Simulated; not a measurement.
# Calculated records

## A ladder of settings on twisted 1T-SnS2/1T-ZrS2 bilayer, 38.21° (42 atoms)

The cell holds 42 atoms: 7 Sn, 28 S and 7 Zr. Its edges and angles: a = 9.670 Å, b = 9.670 Å, c = 25.170 Å, α = 90.0°, β = 90.0°, γ = 120.0°. It derives from SnS2 and ZrS2. 1T-SnS2 (a = 3.65 A) under 1T-ZrS2 (a = 3.66 A), bilayer, commensurate cell of 7 unit cells a layer, twist 38.21 deg, both strained to the mean lattice constant; facing atoms 3.29 A apart; 16 A of vacuum; flat layers, displaced by a Gaussian of 0.01 A. Regions: layer 1, 21 atoms (7 Sn and 14 S); layer 2, 21 atoms (7 Zr and 14 S). Vacuum lies along c.

| Quantity | Value |
| --- | --- |
| method | Kohn-Sham DFT, PBE+D4, PAW (set soft_2), plane waves (and 3 further levels or steps) |
| program | unnamed code |
| settings of one run | cutoff 420 eV, 1×1×1 k-mesh, fixed occupations, threads 4, repeats 1×1×1 |
| cost | 8 runs, 8.3 min in all on 4 threads of Arm Neoverse V1, shared host (the runs of this entry) |
| notes | In doubt: a hybrid run on one k-point (in some of the runs), which bears on gaps, levels and energies. One k-point samples the zone, so gaps and level spacings can miss the band edges. The change to dispersion D3(BJ)+ATM moves the forces by 8.1 meV/Å r.m.s. (7.0 %). Left aside here: functional HSE06+D4 (175 meV/Å). At 42 atoms the run with support functions low takes roughly 7.8 times the time of plane waves (whose run also made extra analyses, so the like-for-like ratio is larger), in 17 SCF cycles against 9. The geometry was built by rule, was displaced at random and isn’t relaxed at this level: its force components are 0.12 eV/Å r.m.s. Beside vacuum, support functions can miss their usual error bounds without a warning. Only the Γ point is sampled, in a cell whose shortest periodic width is 8 Å. |
| free energy per atom | -2303.9393 eV/atom |
| r.m.s. force component | 0.1161 eV/Å |
| spacing of highest filled and lowest empty level | 1.644 eV |
| potential in mid-vacuum, over the Fermi level | 6.394 eV |
| wall time of the 8 DFT runs | 8.3 min |

Tightening the reference moves its forces by 0.11 % with cutting off the images along the normal and 0.001 % with the preset high at the same cutoff, within the tolerance. No finished run tests a higher cutoff or a denser k-mesh on its own, so convergence there is open. Of the other numerical variants, crystal.symmetry.detect = false, scf.occupations.method = "methfessel_paxton" and scf.occupations.width = 0.1 (0.0025 %) and support functions low (0.60 %) stay within 1 % of the reference; cutoff 250 eV (25 %) lies over 1 %. Accuracy high had no effect here: forces stay within 0.002 meV/Å and the energy within 0.002 meV/atom.

[Hosts, paths, dates, database ids (printed as entryN), source tags and the programs' standing remarks are cut or masked in the printed files.]
